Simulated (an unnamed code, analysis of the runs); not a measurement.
# Scatterers in a linear C chain, part 3 of 3

Aim: how strongly do single defects scatter electrons in this chain?

unnamed code; DFT RPBE, plane waves, PAW; relaxation of a chain's period (the session's first sound run).

So far, conductance of the junction (G₀): step 5 (transmission, 18 atoms, spin none, defect HH set into the chain) 0.0267; step 8 (the open system, 16 atoms, spin collinear, defect one C replaced by Cr) 0.883.

**11. Transmission, 17 atoms, spin none, defect N placed at the side, bridge site**

This step: DFT RPBE, plane waves, PAW; transmission of a junction in a chain (unnamed code).

The transmission is computed for this geometry, without spin, unlike the transmission run before.

Input file input.yaml:

```yaml
crystal:
  lattice:
    - [7.5, 0.0, 0.0]
    - [0.0, 7.5, 0.0]
    - [0.0, 0.0, 20.5876434934]
  atoms:
    - { symbol: C, position: [0.5, 0.5, 0.0] }
    - { symbol: C, position: [0.5, 0.5, 0.0625] }
    - { symbol: C, position: [0.5, 0.5, 0.125] }
    - { symbol: C, position: [0.5, 0.5, 0.1875] }
    - { symbol: C, position: [0.5, 0.507898057, 0.2507766803] }
    - { symbol: C, position: [0.5, 0.5213940761, 0.3124123541] }
    - { symbol: C, position: [0.5, 0.5484800667, 0.3753179651] }
    - { symbol: C, position: [0.5, 0.5837737079, 0.4354115804] }
    - { symbol: C, position: [0.5, 0.6423033683, 0.4968619844] }
    - { symbol: C, position: [0.5, 0.6395942235, 0.5670464007] }
    - { symbol: C, position: [0.5, 0.577230247, 0.6279508423] }
    - { symbol: C, position: [0.5, 0.5396098827, 0.6879097741] }
    - { symbol: C, position: [0.5, 0.5118633269, 0.750708189] }
    - { symbol: C, position: [0.5, 0.5, 0.8125] }
    - { symbol: C, position: [0.5, 0.5, 0.875] }
    - { symbol: C, position: [0.5, 0.5, 0.9375] }
    - { symbol: "N", position: [0.5, 0.7963491309, 0.5326677706] }
kpoints:
  mp_grid: { grid: [1, 1, 6] }
scf:
  occupations: { method: fermi_dirac, width: 0.05 }
hamiltonian:
  xc: rpbe
output:
  transmission:
    e_range: [-2, 2]
    de: 0.035
    kmesh: [1, 1]
    reduced_basis: true
    leads: [[15, 0]]
  dos: { projected: true, e_range: [-4, 3] }
  write_potential: true
  write_density: true
  volumetric_format: npy
```

On the command line:

```bash
dft run input.yaml --threads 4 --pin off --max-ram 8192MiB --backend cpu --events-out ev --progress --plain --runs-dir out
```

Wall time 23 s (4 threads of Arm Neoverse V1, shared host); peak memory 1.3 GiB; 77 s of CPU time.

Numbers from this step:

| Quantity | Value |
| --- | --- |
| energy at zero smearing | -4405.4032 eV |
| transmission at the energy nearest the Fermi level, one spin | 0.4362 |
| step of the lead's Hamiltonian | 7.5 meV |
| conductance of the junction | 0.4349 G₀ |

The transmission, one spin by energy, zero at the Fermi level:

```
energy (eV)  transmission, one spin
      -2.00                   0.813
      -1.90                   0.771
      -1.79                   0.732
      -1.69                   0.699
      -1.58                   0.670
      -1.48                   0.645
      -1.37                   0.624
      -1.23                   0.601
      -1.12                   0.587
      -1.02                   0.574
      -0.92                   0.562
      -0.81                   0.551
      -0.70                   0.540
      -0.60                   0.528
      -0.49                   0.516
      -0.39                   0.502
      -0.28                   0.487
      -0.18                   0.470
      -0.07                   0.450
      -0.01                   0.436
       0.07                   0.421
       0.17                   0.396
       0.28                   0.370
       0.38                   0.341
       0.48                   0.310
       0.59                   0.279
       0.69                   0.248
       0.80                   0.219
       0.91                   0.193
       1.01                   0.171
       1.11                   0.155
       1.22                   0.146
       1.36                   0.144
       1.47                   0.151
       1.57                   0.162
       1.68                   0.178
       1.78                   0.197
       1.89                   0.218
       1.99                   0.239
```

The open channels of the lead, one spin stays at 2 for energy from -2 to 1.99 eV.

Projected DOS an atom over height of the atomic layer and energy from the Fermi level.  broadened by a Gaussian of 0.15 eV, since few k-points sample the long cell.

Ten even steps from '0' (0.002 states/eV) to '9' (0.794 states/eV), each cell a mean:
```
00000010010000000
22314051595150413
34343434463434343
33241404010404142
11010101020101010
22121222262222222
22222221333122222
22121312111313121
33251505020505142
33140504030405041
33140403121304041
22121212111212121
11304123121321403
22606225031522506
22505315131513505
22323324232322323
33133143151341331
54055055141451540
54245245262542542
33333233282333333
22552354282463245
33983397282893389
```
Columns: height of the atomic layer (Å) from 0 to 19.3 (not evenly spaced); rows upwards: energy from the Fermi level (eV) from -3.98 to 1.47.

The conductance is 0.435 G₀, with 2 channels a spin open in the lead. The lead's Hamiltonian steps by 7.5 meV, which the program lets pass, though it counts in the error estimate.

**12. Landauer integrals, 17 atoms**

This step: Landauer integrals over the computed T(E), interpolated linearly between its energies (analysis of the runs above).

This step gave:

```yaml
conductance_at_300_k_interpolated_from_t_e: 0.4349 G₀
thermopower_at_300_k: 3.535 μV/K
lorenz_number_over_l0: 0.9972
```

T(E) held rigid; rough near sharp steps of T(E). The conductance at 300 K by shift of the leads' level:

```csv
shift of the leads' level (eV),conductance at 300 K (G₀)
-1.6,0.676
-1.4,0.630
-1.2,0.597
-1.0,0.572
-0.8,0.550
-0.6,0.528
-0.4,0.503
-0.2,0.473
0.0,0.435
0.2,0.389
0.4,0.335
0.6,0.276
0.8,0.219
1.0,0.173
1.2,0.148
1.4,0.147
1.6,0.167
```

T(E) held rigid; rough near sharp steps of T(E). The thermopower at 300 K by shift of the leads' level:

shift of the leads' level (eV), thermopower at 300 K (μV/K) and a bar from the least value:
```
    -1.65       3.00 ###################
    -1.55       2.69 ##################
    -1.45       2.39 #################
    -1.40       2.24 #################
    -1.30       1.98 #################
    -1.20       1.76 ################
    -1.10       1.59 ################
    -1.05       1.52 ################
    -0.95       1.43 ################
    -0.85       1.40 ################
    -0.75       1.43 ################
    -0.65       1.52 ################
    -0.60       1.59 ################
    -0.50       1.76 ################
    -0.40       1.99 #################
    -0.30       2.28 #################
    -0.20       2.63 ##################
    -0.15       2.83 ##################
    -0.05       3.28 ###################
     0.05       3.81 ####################
     0.15       4.40 #####################
     0.20       4.73 ######################
     0.30       5.45 #######################
     0.40       6.23 #########################
     0.50       7.04 ##########################
     0.60       7.83 ############################
     0.65       8.19 #############################
     0.75       8.73 ##############################
     0.85       8.87 ##############################
     0.95       8.37 #############################
     1.05       7.01 ##########################
     1.10       5.99 ########################
     1.20       3.34 ###################
     1.30       0.26 #############
     1.40      -2.64 ########
     1.45      -3.87 #####
     1.55      -5.69 ##
     1.65      -6.68
```

The two levels move by half the bias each and T(E) is held rigid. Current from the zero-bias T(E) against bias:

| bias (V) | current from the zero-bias T(E) (μA) |
| --- | --- |
| 0.000 | 0 |
| 0.100 | 3.37 |
| 0.200 | 6.73 |
| 0.300 | 10.1 |
| 0.400 | 13.4 |
| 0.500 | 16.8 |
| 0.600 | 20.1 |
| 0.700 | 23.4 |
| 0.800 | 26.6 |
| 0.900 | 29.9 |
| 1.000 | 33.1 |
| 1.100 | 36.2 |
| 1.200 | 39.4 |
| 1.300 | 42.5 |
| 1.400 | 45.5 |
| 1.500 | 48.6 |
| 1.600 | 51.5 |
| 1.700 | 54.5 |
| 1.800 | 57.4 |
| 1.900 | 60.4 |
| 2.000 | 63.3 |

The thermopower is 3.53 μV/K. The Lorenz ratio is 1.00, where the Wiedemann-Franz law gives 1. Moving the level by up to 0.1 eV either way gives 3.0 to 4.1 μV/K.

**13. A varied input: output.transmission.reduced_basis = false**

This step: DFT RPBE, plane waves, PAW; transmission of a junction in a chain; changed: output.transmission.reduced_basis = false (unnamed code).

System of this step: linear C chain, HH set into the chain. The cell holds 18 atoms: 16 C and 2 H. Cell: a = 7.500 Å, b = 7.500 Å, c = 22.057 Å, α = 90.0°, β = 90.0°, γ = 90.0°. Regions: held atoms, 7 atoms (7 C); free atoms, 11 atoms (9 C and 2 H). Vacuum lies along a and b. The structure's axis is c.

The atoms of the transmission run (HH set into the chain) are kept and the input is varied, to see whether the result depends on it. The ELF is not written this time.

Input file input.yaml:

```yaml
crystal:
  lattice:
    - [7.5, 0.0, 0.0]
    - [0.0, 7.5, 0.0]
    - [0.0, 0.0, 22.0570434934]
  atoms:
    - { symbol: C, position: [0.5, 0.5, 0.0] }
    - { symbol: C, position: [0.5, 0.5, 0.058336364] }
    - { symbol: C, position: [0.5, 0.5, 0.116672728] }
    - { symbol: C, position: [0.5, 0.5, 0.175009092] }
    - { symbol: C, position: [0.5, 0.5, 0.2306014756] }
    - { symbol: C, position: [0.5, 0.5, 0.2887771001] }
    - { symbol: C, position: [0.5, 0.5, 0.3440014754] }
    - { symbol: C, position: [0.5, 0.5, 0.4028740353] }
    - { symbol: C, position: [0.5, 0.5, 0.4573356246] }
    - { symbol: C, position: [0.5, 0.5, 0.5984360728] }
    - { symbol: C, position: [0.5, 0.5, 0.6529373757] }
    - { symbol: C, position: [0.5, 0.5, 0.7117266239] }
    - { symbol: C, position: [0.5, 0.5, 0.7670830037] }
    - { symbol: C, position: [0.5, 0.5, 0.824990908] }
    - { symbol: C, position: [0.5, 0.5, 0.883327272] }
    - { symbol: C, position: [0.5, 0.5, 0.941663636] }
    - { symbol: H, position: [0.5, 0.5, 0.5034501959] }
    - { symbol: H, position: [0.5, 0.5, 0.5523246228] }
kpoints:
  mp_grid: { grid: [1, 1, 6] }
scf:
  occupations: { method: fermi_dirac, width: 0.05 }
hamiltonian:
  xc: rpbe
output:
  transmission:
    e_range: [-2, 2]
    de: 0.035
    kmesh: [1, 1]
    reduced_basis: false
    leads: [[15, 0]]
  dos: { projected: true, e_range: [-4, 3] }
  write_potential: true
  write_density: true
  volumetric_format: npy
```

Wall time 4.3 min (4 threads); peak memory 2.9 GiB.

This step gave:

```
transmission at the energy nearest the Fermi level, one spin : 0.02667
step of the lead's Hamiltonian                               : 5.8 meV
conductance of the junction                                  : 0.02673 G₀
```

The transmission, one spin by energy, zero at the Fermi level:

```csv
energy (eV),"transmission, one spin"
-2.000,0.0264
-1.790,0.0247
-1.615,0.0234
-1.405,0.0223
-1.195,0.0218
-0.985,0.0218
-0.810,0.0221
-0.600,0.0228
-0.390,0.0239
-0.215,0.0250
-0.005,0.0267
0.205,0.0288
0.415,0.0316
0.590,0.0345
0.800,0.0390
1.010,0.0449
1.185,0.0512
1.395,0.0610
1.605,0.0737
1.815,0.0898
```

The open channels of the lead, one spin stays at 2 for energy from -2 to 1.99 eV.

It took 4.3 min against 24 s for the run it varies, and the conductance is 0.0267 G₀ against 0.0267 G₀.

The transmission at the energy nearest the Fermi level, one spin, channels at the energy nearest the Fermi level, one spin, step of the lead's Hamiltonian and conductance of the junction stay within 0.2 % plus 0.001 of the run it varies.

**14. Outcome**

* conductance of the perfect wire: 2.00 G₀
* conductance, HH set into the chain: 0.0267 G₀
* thermopower, HH set into the chain: -2.50 μV/K
* conductance, one C replaced by Cr: 0.883 G₀
* thermopower, one C replaced by Cr: 3.86 μV/K
* spin polarisation of T at the Fermi level, one C replaced by Cr: 86.5 %
* conductance, N placed at the side, bridge site: 0.435 G₀
* thermopower, N placed at the side, bridge site: 3.53 μV/K

**Reading.** The lowest conductance comes with HH set into the chain (0.0267 G₀) and the highest with one C replaced by Cr (0.883 G₀). With HH set into the chain, 1 % of the conductance of that run's own lead (2.00 G₀) is left, so it blocks most of the current. With one C replaced by Cr, 44 % of the conductance of that run's own lead (2.00 G₀) is left. With N placed at the side, bridge site, 22 % of the conductance of that run's own lead (2.00 G₀) is left, so it blocks most of the current. Transport is coherent and elastic here: the atoms are frozen, so scattering by vibrations plays no part. With N placed at the side, bridge site several atoms of the wire itself moved far in the relaxation, so the changed stretch between the held leads may scatter as well as the defect. Adsorbates are named by the site where they were placed; the distances after each relaxation show where they ended. The free region is short: held atoms still bear up to 4.7 eV/Å after a relaxation, and in that cell it isn't centred on the defect. No search over magnetic orders was made; another may lie lower. In 1 run the program finds the step of the lead's Hamiltonian too large, so longer leads may change the transmission. A cell with an odd number of electrons ran without spin; a level of the scatterer near the Fermi level could split if spin were allowed. The program marked the mesh across the current as unconverged: one point across may be too few, as where atoms come near their images or a face has no vacuum. The lead's cell of one atom keeps the chain straight and evenly spaced; a zigzag or dimerised form may lie lower.

[Logs are printed without paths, hosts, clocks, repeated set-up lines and the standing remarks that a program may print on its own settings, such as how far it seeks lower states.]

[Hosts, paths, dates, database ids (printed as entryN), source tags and the programs' standing remarks are cut or masked in the printed files.]
